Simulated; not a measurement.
# La2O3 (P-3m1): how G0W0 depends on its starting point

Aim: G0W0 for La2O3 (P-3m1) on several starting functionals, at one mesh, band count and screening cutoff.

Calculated with an electronic-structure code; G0W0 on several functionals, plane waves, PAW.

In doubt: masses and optical values from hybrid runs of this build are listed as unsure (step 4), which bears on the screening that GW takes from such a start.

### 1. The starting structure

It takes space group P-3m1 (No. 164, trigonal). The conventional cell has a = 3.931 Å, b = 3.931 Å, c = 6.112 Å, α = 90.00°, β = 90.00°, γ = 120.00°. Nearest to La lie 7 O at 2.36 to 2.72 Å. Nearest to O lie 4 La at 2.36 to 2.44 Å. Nearest to O lie 6 La at 2.72 Å. Farther neighbours and most contacts between anions are not listed.

The cell and positions are those that the Materials Project relaxed with its own functionals (PBE, PBE+U or r2SCAN), kept fixed. Spin-orbit coupling is left out unless a step names it.

### 2. G0W0 on LDA

Now the one-shot GW correction: screening in the RPA, then the self-energy of the levels asked for. This step takes PAW set soft_1 files.

This step: G0W0 on LDA, plane waves, PAW; PAW set soft_1.

File input.yaml:

```yaml
crystal:
  lattice:
    - [3.930777878, 0.0, 0.0]
    - [-1.965388939, 3.404153499, 0.0]
    - [0.0, 0.0, 6.11195352]
  atoms:
    - { symbol: La, position: [0.66666667, 0.33333333, 0.75376432] }
    - { symbol: La, position: [0.33333333, 0.66666667, 0.24623568] }
    - { symbol: O, position: [0.66666667, 0.33333333, 0.35410935] }
    - { symbol: O, position: [0.33333333, 0.66666667, 0.64589065] }
    - { symbol: O, position: [0.0, 0.0, 0.0] }
kpoints:
  mp_grid: { grid: [6, 6, 2] }
hamiltonian:
  xc: lda
  pseudopotentials: { kind: paw, paw: { folder: soft_1 }, xc_functional: pbe }
scf:
  occupations: { method: fixed }
gw:
  n_empty_bands: 185
  ecut_chi: 100
  qp_bands: [v2, c2]
  qp_kpoints: band_edges
  screening: { model: contour_deformation }
```

Started as:

```bash
$ dft run input.yaml --threads 2 --pin off --max-ram 92160MiB --backend cuda --events-out ev --progress --plain --runs-dir out --devices 1 --max-vram 13GiB
```

Numbers of over 12 decimals in the logs are rounded to 6 here.

The program printed:

```text
GPUs: using 1 of 1 available (devices: 1).
Engine: dft, x86_64-unknown-linux-gnu
Pseudopotentials: kind: paw
Pseudopotential: La, paw, valence charge 11, recommended cutoff 420 eV (normal), soft_1/La.paw
Pseudopotential: O, paw, valence charge 6, recommended cutoff 420 eV (normal), soft_1/O.paw
Functional definition: SPW92
  exchange = slater_x
  correlation = pw_c
device memory: the entry about to start is reckoned to put 0.7 GiB on a device that reports 48.0 GiB free (of which the cap on the GPU budget leaves the run 13.0 GiB)
GPU FFT provider: cuFFT
GPU libraries: cuBLAS 13.8.2, cuFFT 12.4.0, cuSOLVER 12.3.4
Crystal: 5 atoms, lattice volume = 81.784 Å³
Basis set: ecut = 420 eV, 1641 PW (Γ)
Bands: 25, of which v1, the nominal top of the filled ones, is band 20 counted from 1 (19 counted from 0)
Symmetry: 12 space group operations
Space group: P-3m1 (ITA 164), of the structure as read, at distance tolerance 4.3e-5 Å
k-points: 14 of 72
Non-local potential: La, projectors of the file, l = 0: 3, l = 1: 2, l = 2: 2, l = 3: 3
Non-local potential: O, projectors of the file, l = 0: 2, l = 1: 2, l = 2: 1
PAW form: soft (Blöchl's): semilocal exchange-correlation on the pseudo side does not see the compensation charge
PAW frozen core: La, regenerated for the run's functional, and the local potential with it (the file was generated under x = pbe(κ = 0.804, μ = 0.219515), c = pbe(β = 0.066725))
PAW frozen core: O, regenerated for the run's functional, and the local potential with it (the file was generated under x = pbe(κ = 0.804, μ = 0.219515), c = pbe(β = 0.066725))
PAW one-centre angular grid: La, 590 points (default); XC on 64 Gauss nodes
PAW one-centre angular grid: O, 110 points (default); XC on 64 Gauss nodes
Initial density: superposition of atomic densities (chi_scale 0.1, normalization cell, long waves kept (reshape's long-wave potential 0.03 eV rms))
Initial wavefunctions: pseudopotential atomic-orbital guess
GPU buffer pool allocated for 32805 grid points (all kernels)
GPU transforms: local potential and band sums: pruned to the plane-wave sphere, on 25×27×45
Functional: x = slater, c = lda
SCF iter   1: F=—  HF=-13829.046202 eV  |F-HF|=—  |Δ(HF+E_count)|=         —  Δρ=7.45e-2  dr2=4.24e0  ethr=3.10e-3  ⟨swp⟩=4.2  Hψ=1267  notcnv=0  defer=17
preconditioner: auto → Resta (q_TF=auto, 2.422 Å⁻¹)  ε∞=5.7  [insulator: Δε(μ)=2.712 eV  Ē_g=11.373 eV  n_scr=22 (ndim 8)  ℏωp=24.6 eV  f_vac=0.000  ε∞_Penn≈5.7]
SCF iter   2: F=—  HF=-13828.437799 eV  |F-HF|=—  |Δ(HF+E_count)|=   6.08e-1  Δρ=3.62e-2  dr2=1.24e0  ethr=3.10e-3  ⟨swp⟩=5.3  Hψ=912  notcnv=0  defer=24
SCF iter   3: F=—  HF=-13828.273706 eV  |F-HF|=—  |Δ(HF+E_count)|=   1.64e-1  Δρ=1.61e-2  dr2=2.90e-1  ethr=3.10e-3  ⟨swp⟩=2.4  Hψ=661  notcnv=0  defer=19
SCF iter   4: F=—  HF=-13828.231985 eV  |F-HF|=—  |Δ(HF+E_count)|=   4.17e-2  Δρ=5.85e-3  dr2=3.13e-2  ethr=7.24e-4  ⟨swp⟩=4.2  Hψ=587  notcnv=0  defer=33
SCF iter   5: F=—  HF=-13828.228505 eV  |F-HF|=—  |Δ(HF+E_count)|=   3.48e-3  Δρ=3.68e-3  dr2=1.10e-2  ethr=7.84e-5  ⟨swp⟩=4.2  Hψ=794  notcnv=0  defer=39
SCF iter   6: F=—  HF=-13828.227200 eV  |F-HF|=—  |Δ(HF+E_count)|=   1.31e-3  Δρ=1.05e-3  dr2=9.50e-4  ethr=2.75e-5  ⟨swp⟩=2.9  Hψ=525  notcnv=0  defer=39
SCF iter   7: F=—  HF=-13828.227584 eV  |F-HF|=—  |Δ(HF+E_count)|=   3.85e-4  Δρ=2.23e-4  dr2=5.08e-5  ethr=2.37e-6  ⟨swp⟩=3.1  Hψ=580  notcnv=0  defer=39
SCF iter   8: F=—  HF=-13828.227589 eV  |F-HF|=—  |Δ(HF+E_count)|=   4.21e-6  Δρ=3.45e-5  dr2=1.18e-6  ethr=1.27e-7  ⟨swp⟩=2.0  Hψ=630  notcnv=0  defer=40
SCF iter   9: F=-13828.227589 eV  HF=-13828.227589 eV  |F-HF|=1.64e-8  |Δ(HF+E_count)|=   1.14e-8  Δρ=5.52e-6  dr2=3.82e-8  ethr=2.50e-10  ⟨swp⟩=13.8  Hψ=2057  notcnv=0
SCF 1 converged in 9 iterations: F = -13828.227589 eV  dr2 = 3.82e-8
  greatest PAW one-centre occupation: 0.972 electrons in one spin orbital (limit 2), on the La atom at site 0 (counted from 0), in its partial waves of l = 0
device memory: the entry about to start is reckoned to put 0.8 GiB (of the 0.9 GiB reckoned in all, the device holds 0.1 GiB already) on a device that reports 48.0 GiB free (of which the cap on the GPU budget leaves the run 13.0 GiB)
NSCF: frozen V_eff on 14 k-points, pencils in batches of 32, up to order 100
the band table was solved once the SCF had ended and its energy, with any forces and stress, was formed, with the checks that follow a solve (1870 applications of the Hamiltonian). They found nothing against the state; the energy, forces and stress were not computed again (output.eigenvalues in the input reference)
device memory: the entry about to start is reckoned to put 2.7 GiB on a device that reports 48.0 GiB free (of which the cap on the GPU budget leaves the run 13.0 GiB)
NSCF: frozen V_eff on 14 k-points
G₀W₀ screening: q 1/14
[... further progress lines ...]
SCF converged after 9 iterations
Free energy (F): -13828.227589 eV
Harris-Foulkes:  -13828.227589 eV  (|F-HF|=1.64e-8)
Internal energy: -13828.227589 eV  (E = F + TS)
E sigma→0 (E₀):  -13828.227589 eV
Fermi energy:    9.249337 eV
--- Per-component energies (eV) ---
  E_band       = -21.456357
  E_kinetic    = 876.255793
  E_local      = -1498.165069  (includes V_loc(G=0)·N_el)
  E_nonlocal   = 344.484026
  E_hartree    = 553.149524
[...]
k-point 2: bands = [... 16 lower, 8.1237, 8.4895, 8.8449, 9.0462, 13.5133, 13.7772, 13.9365, 14.3638, ... 1 higher]
  k-point 13: bands = [... 16 lower, 8.6640, 8.9687, 8.9687, 9.0474, 13.3769, 14.0023, 14.0716, 14.0716, ... 1 higher]
--- G₀W₀: contour deformation, 6 samples at zero and on the imaginary axis and 1 off it, 72 q-points, 185 empty bands' worth ---
  eigenvalues of the whole cell's RPA ε∞ on this k-mesh (on a slab, of 1 + 4πα/V) = 4.6705, 4.7348, 4.7348; static W/v taken at q = 0 is 0.212896
  bands read: the sum over 205 bands ends inside a degenerate multiplet in 2 slots, whose members it reads at an even weight; the widest, k=0: bands 205 to 206 (counted from 1) at 1/2 each
  gw.qp_kpoints: band_edges: 14 of 14 stored k-points solved, in 1 pass; an edge of the gap read off the rows below is read off those points alone
  `?` marks the rows in doubt; gw_qp.tsv's column doubts and the gw_qp event give each row's grounds
    ik  band        ε_KS         Σx   Σc(E_QP)       V_xc       Z   E_QP_lin       E_QP  E_QP is
     0    19      8.8557   -24.3432     4.2856   -19.8310  0.7411     8.6284     8.6291  root
     0    20      9.1285   -24.8677     4.3215   -20.3624  0.7439     8.9443     8.9447  root
     0    21     13.3827   -10.9039    -6.1171   -19.3934  0.7893    15.8564    15.7550  root ?
     0    22     13.7575   -11.7271    -6.3205   -20.4477  0.7803    16.2699    16.1576  root ?
     1    19      8.9553   -24.7116     4.3079   -20.2010  0.7411     8.7520     8.7526  root
     1    20      8.9553   -24.7116     4.3079   -20.2010  0.7411     8.7520     8.7526  root
     1    21     13.8067   -15.7664    -8.0361   -27.1999  0.7512    17.5648    17.2042  root ?
     1    22     13.8833   -14.3635    -7.4211   -24.8264  0.7600    17.1716    16.9251  root ?
     2    19      8.8449   -24.2843     4.2650   -19.7765  0.7428     8.6012     8.6020  root
     2    20      9.0462   -24.6935     4.3461   -20.1371  0.7424     8.8353     8.8359  root
     2    21     13.5133   -11.9084    -6.1795   -20.5289  0.7813    16.0690    15.9542  root ?
     2    22     13.7772   -13.1983    -6.7897   -22.7302  0.7696    16.6894    16.5193  root ?
     3    19      8.8188   -24.3444     4.3010   -19.7951  0.7414     8.5696     8.5705  root
     3    20      9.0922   -24.7588     4.3008   -20.2404  0.7440     8.8739     8.8745  root
     3    21     13.6015   -13.8447    -6.7758   -23.4702  0.7677    16.6377    16.4512  root ?
     3    22     13.9705   -15.5153    -7.9555   -26.7585  0.7517    17.5886    17.2583  root ?
     4    19      8.9050   -24.6963     4.2756   -20.1829  0.7455     8.6664     8.6672  root
     4    20      8.9719   -24.7422     4.4350   -20.0628  0.7405     8.7266     8.7275  root
     4    21     13.1677   -10.7167    -5.2341   -17.8595  0.7937    15.1287    15.0763  root
     4    22     13.8409   -15.1095    -7.6443   -25.9640  0.7563    17.3414    17.0511  root ?
     5    19      8.9119   -24.6476     4.4067   -20.0109  0.7402     8.6811     8.6819  root
     5    20      9.1769   -24.9215     4.3423   -20.3510  0.7438     8.9480     8.9488  root
     5    21     13.5657   -13.6855    -6.4404   -22.8273  0.7705    16.4215    16.2671  root ?
     5    22     13.9147   -13.8302    -6.7204   -23.3397  0.7665    16.8872    16.7038  root ?
     6    19      8.8333   -24.6944     4.2834   -20.1533  0.7447     8.5747     8.5756  root
     6    20      8.9527   -25.0798     4.4247   -20.4508  0.7415     8.7478     8.7484  root
     6    21     12.9980   -10.6091    -5.0282   -17.4563  0.7958    14.8614    14.8171  root
     6    22     13.8405   -15.5533    -7.8715   -26.7646  0.7546    17.5104    17.1803  root ?
     7    19      8.8910   -25.0625     4.2810   -20.5593  0.7483     8.6682     8.6689  root
     7    20      9.2493   -25.0946     4.3575   -20.5136  0.7435     9.0252     9.0259  root
     7    21     13.5555   -13.7457    -6.5511   -23.0460  0.7704    16.4667    16.3046  root ?
     7    22     13.7463   -13.6780    -6.5192   -22.9528  0.7699    16.6690    16.5020  root ?
     8    19      8.6843   -24.1892     4.2969   -19.6213  0.7436     8.4122     8.4133  root
     8    20      9.0656   -24.9561     4.4145   -20.3196  0.7414     8.8430     8.8437  root
     8    21     13.3289   -10.6979    -5.4362   -18.1273  0.7922    15.3834    15.3221  root
     8    22     13.7393   -13.7293    -6.7588   -23.2667  0.7666    16.6928    16.5179  root ?
     9    19      8.9806   -24.8513     4.3990   -20.2493  0.7403     8.7770     8.7776  root
     9    20      9.1513   -24.7609     4.2851   -20.2474  0.7453     8.9223     8.9230  root
     9    21     13.6584   -14.4539    -6.7669   -24.1086  0.7640    16.7438    16.5463  root ?
     9    22     13.8564   -13.6505    -6.8791   -23.3301  0.7666    16.8416    16.6568  root ?
    10    19      8.8194   -24.7088     4.4884   -19.9558  0.7391     8.5537     8.5548  root
    10    20      8.9064   -25.1746     4.3021   -20.6452  0.7496     8.6784     8.6791  root
    10    21     13.1027   -10.4915    -4.9470   -17.2096  0.7965    14.9155    14.8738  root
    10    22     13.7644   -14.0519    -7.0928   -24.0910  0.7644    16.9229    16.7107  root ?
    11    19      8.9601   -24.9650     4.3274   -20.4073  0.7456     8.7291     8.7298  root
    11    20      9.2339   -25.2118     4.3174   -20.6852  0.7458     9.0242     9.0247  root
    11    21     13.6059   -12.9385    -6.0474   -21.4900  0.7764    16.2316    16.1101  root ?
    11    22     13.7367   -13.8472    -6.7759   -23.4475  0.7676    16.7428    16.5611  root ?
    12    19      8.4364   -23.7358     4.6212   -18.7352  0.7324     8.0546     8.0570  root
    12    20      9.1623   -25.6026     4.2852   -21.1063  0.7533     8.9506     8.9511  root
    12    21     12.9867    -9.1446    -4.5472   -15.1213  0.8072    14.4394    14.4160  root
    12    22     13.8950   -14.5157    -7.2762   -24.7954  0.7592    17.1327    16.8985  root ?
    13    19      8.9687   -24.8460     4.3763   -20.2241  0.7415     8.7222     8.7231  root
    13    20      9.0474   -25.4629     4.2954   -20.9615  0.7518     8.8408     8.8414  root
    13    21     13.3769   -11.5192    -5.4153   -19.0670  0.7890    15.5803    15.5094  root
    13    22     14.0023   -13.4465    -6.9086   -23.1119  0.7649    16.9454    16.7591  root ?
```

Run time: 17 s. Hardware: 1 × NVIDIA H100 80GB HBM3 (shared by 6 runs) with 2 threads of AMD EPYC 7R13 (Zen 3), shared host; peak memory 1.2 GiB.

In the SCF lines HF is the Harris–Foulkes energy and dr2 the Hartree energy of the density residual, in eV; the loop may stop once dr2 is under the threshold and the program's other checks hold. Hψ counts applications of the Hamiltonian.

Numbers from this step:

| Property | Result |
| --- | --- |
| bands summed | 205 |
| RPA ε∞ on this mesh (eigenvalues) | 4.671, 4.735, 4.735 |
| plane waves in the screening matrix | 183 |
| q-points in the mesh | 72 |
| G0W0 gap on the mesh | 5.390 eV |
| k of the valence top | 0, -0.5, -0.5 |
| k of the conduction bottom | 0.3333, 0.3333, 0 |
| starting gap on the mesh | 3.737 eV |
| Z at the valence top | 0.7435 |
| Z at the conduction bottom | 0.8072 |
| least direct G0W0 gap on the computed points | 5.465 eV |

The gap on the mesh goes from 3.74 eV to 5.39 eV, a correction of +1.65 eV. Between the two edge states, bare exchange in place of the xc potential would open the gap by 10.56 eV, and correlation takes back 8.90 eV.

### 3. G0W0 on PBE

One-shot GW remembers its start. Another functional's orbitals and levels show by how much.

This step: G0W0 on PBE, plane waves, PAW; PAW set soft_1.

Changes to input.yaml since step 2:

```diff
@@ -14,4 +14,4 @@
 hamiltonian:
-  xc: lda
-  pseudopotentials: { kind: paw, paw: { folder: soft_1 }, xc_functional: pbe }
+  xc: pbe
+  pseudopotentials: { kind: paw, paw: { folder: soft_1 } }
 scf:
```

The program printed:

```text
GPUs: using 1 of 1 available (devices: 1).
[...]
GPU FFT provider: cuFFT
GPU libraries: cuBLAS 13.8.2, cuFFT 12.4.0, cuSOLVER 12.3.4
Crystal: 5 atoms, lattice volume = 81.784 Å³
Basis set: ecut = 420 eV, 1641 PW (Γ)
Bands: 25, of which v1, the nominal top of the filled ones, is band 20 counted from 1 (19 counted from 0)
Symmetry: 12 space group operations
[...]
k-points: 14 of 72
[...]
GPU buffer pool allocated for 32805 grid points (all kernels)
[...]
SCF iter   1: F=—  HF=-14212.841408 eV  |F-HF|=—  |Δ(HF+E_count)|=         —  Δρ=6.08e-2  dr2=2.88e0  ethr=3.10e-3  ⟨swp⟩=4.2  Hψ=1232  notcnv=0  defer=24
[...]
SCF iter  10: F=-14212.485491 eV  HF=-14212.485491 eV  |F-HF|=1.72e-9  |Δ(HF+E_count)|=   8.76e-8  Δρ=3.44e-6  dr2=1.26e-8  ethr=2.50e-10  ⟨swp⟩=15.6  Hψ=1861  notcnv=0
SCF 1 converged in 10 iterations: F = -14212.485491 eV  dr2 = 1.26e-8
[...]
NSCF: frozen V_eff on 14 k-points, pencils in batches of 32, up to order 100
[...]
NSCF: frozen V_eff on 14 k-points
G₀W₀ screening: q 1/14
[... further progress lines ...]
SCF converged after 10 iterations
Free energy (F): -14212.485491 eV
[...]
Internal energy: -14212.485491 eV  (E = F + TS)
E sigma→0 (E₀):  -14212.485491 eV
Fermi energy:    9.643994 eV
[...]
--- Band table (eV; the first three rows and the last of 14) ---
  k-point 0: bands = [... 16 lower, 7.9837, 9.2590, 9.2590, 9.5239, 13.9269, 14.2148, 14.2148, 14.7925, ... 1 higher]
[...]
1    20      9.3557   -24.7647     4.3799   -20.0242  0.7422     8.9933     8.9951  root
     1    21     14.2864   -16.2051    -8.0626   -27.5407  0.7492    17.8816    17.5594  root ?
     1    22     14.3297   -14.4730    -7.2933   -24.5977  0.7603    17.3625    17.1610  root ?
     2    19      9.2469   -24.3556     4.3407   -19.6079  0.7439     8.8375     8.8399  root
     2    20      9.4457   -24.7666     4.4251   -19.9724  0.7434     9.0746     9.0766  root
[...]
2    22     14.2423   -13.5180    -6.7839   -22.8682  0.7682    16.9561    16.8086  root ?
[...]
3    21     14.0716   -14.0741    -6.7482   -23.4856  0.7671    16.8913    16.7349  root ?
     3    22     14.4148   -15.5973    -7.8015   -26.4906  0.7522    17.7786    17.5067  root ?
[...]
4    22     14.3058   -15.3033    -7.5532   -25.8793  0.7559    17.5732    17.3286  root ?
[...]
5    21     14.0301   -13.8251    -6.3957   -22.7197  0.7704    16.6556    16.5290  root ?
     5    22     14.3940   -14.1188    -6.7072   -23.4369  0.7654    17.1595    17.0050  root ?
[...]
11    21     14.0919   -13.3090    -6.1212   -21.7771  0.7745    16.5441    16.4387  root ?
    11    22     14.2039   -13.8714    -6.6295   -23.0767  0.7687    16.9237    16.7797  root ?
[...]
12    21     13.5036    -9.2193    -4.5064   -14.8409  0.8078    14.6326    14.6188  root
    12    22     14.3496   -14.6426    -7.1828   -24.6312  0.7593    17.3502    17.1554  root ?
    13    19      9.3652   -24.8864     4.4448   -20.0414  0.7426     8.9627     8.9650  root
    13    20      9.4183   -25.5205     4.3584   -20.8061  0.7533     9.0606     9.0622  root
    13    21     13.8822   -11.6866    -5.4115   -18.9903  0.7890    15.8288    15.7744  root
    13    22     14.4542   -13.6893    -6.8444   -23.1010  0.7643    17.1753    17.0215  root ?
```

Wall time 16 s (1 × NVIDIA H100 80GB HBM3 (shared by 6 runs) with 2 threads); peak memory 1.2 GiB.

Numbers from this step:

| Property | Result |
| --- | --- |
| bands summed | 205 |
| RPA ε∞ on this mesh (eigenvalues) | 4.547, 4.625, 4.625 |
| plane waves in the screening matrix | 183 |
| q-points in the mesh | 72 |
| G0W0 gap on the mesh | 5.346 eV |
| k of the valence top | 0, -0.5, -0.5 |
| k of the conduction bottom | 0.3333, 0.3333, 0 |
| starting gap on the mesh | 3.844 eV |
| Z at the valence top | 0.7446 |
| Z at the conduction bottom | 0.8078 |
| least direct G0W0 gap on the computed points | 5.447 eV |

Against the run with 6×6×2 mesh, 185 empty bands, screening to 100 eV, PAW set soft_1 files on LDA, the gap moves by −0.04 eV, while the start moved by +0.11 eV.

### 4. G0W0 on HSE06

This step: G0W0 on HSE06, plane waves, PAW; PAW set soft_1.

Changes to input.yaml since step 3:

```diff
@@ -14,3 +14,3 @@
 hamiltonian:
-  xc: pbe
+  xc: hse06
   pseudopotentials: { kind: paw, paw: { folder: soft_1 } }
```

The program printed:

```text
GPUs: using 1 of 1 available (devices: 1).
[...]
davidson cushion auto → on  (no smearing: the cushion is to keep the highest requested band from converging to the state above it; pin scf.eigensolver.cushion to override)
[...]
GPU FFT provider: cuFFT
GPU libraries: cuBLAS 13.8.2, cuFFT 12.4.0, cuSOLVER 12.3.4
Crystal: 5 atoms, lattice volume = 81.784 Å³
Basis set: ecut = 420 eV, 1641 PW (Γ)
[...]
1    21     15.3349    -9.3957    -4.7414   -15.2025  0.8323    16.4100    16.4003  root
     1    22     15.3349    -9.3957    -4.7414   -15.2025  0.8323    16.4100    16.4003  root
[...]
13    19      8.3964   -24.9350     4.0739   -21.0645  0.7809     8.5995     8.5999  root
    13    20      8.4670   -25.6408     4.0336   -21.8595  0.7892     8.7187     8.7192  root
    13    21     14.5812    -8.7364    -4.0063   -13.5149  0.8397    15.3575    15.3534  root
    13    22     15.3419    -8.4674    -4.5894   -13.9145  0.8355    16.2058    16.1997  root
[key lines of the parts left out:]
Free energy (F): -14221.000455 eV
Fermi energy:    8.703384 eV
```

Elapsed: 33 s, on 1 × NVIDIA H100 80GB HBM3 (shared by 6 runs) with 2 threads; peak memory 1.7 GiB.

Numbers from this step:

* bands summed: 205
* RPA ε∞ on this mesh (eigenvalues): 3.651, 3.718, 3.718
* plane waves in the screening matrix: 183
* G0W0 gap on the mesh: 5.602 eV
* k of the valence top: 0, -0.5, -0.5
* k of the conduction bottom: 0.3333, 0.3333, 0
* starting gap on the mesh: 5.288 eV
* least direct G0W0 gap on the computed points: 5.716 eV

Against the run with 6×6×2 mesh, 185 empty bands, screening to 100 eV, PAW set soft_1 files on PBE, the gap moves by +0.26 eV, while the start moved by +1.44 eV.

(Continued in part 2 of 2.)

[Paths, hosts, dates, memory and timing lines, banners, echoed tables and standing remarks are left out of the program output.]

[Logs are printed without paths, hosts, clocks, repeated set-up lines and the standing remarks that a program may print on its own settings, such as how far it seeks lower states.]

[Runs of the session that timed out or met a known fault of the program may be left out.]

[Cells called generated may have been cut or substituted from an entry of the Crystallography Open Database or the Materials Project.]

[Hosts, paths, dates, database ids (printed as entryN), source tags and the programs' standing remarks are cut or masked in the printed files.]
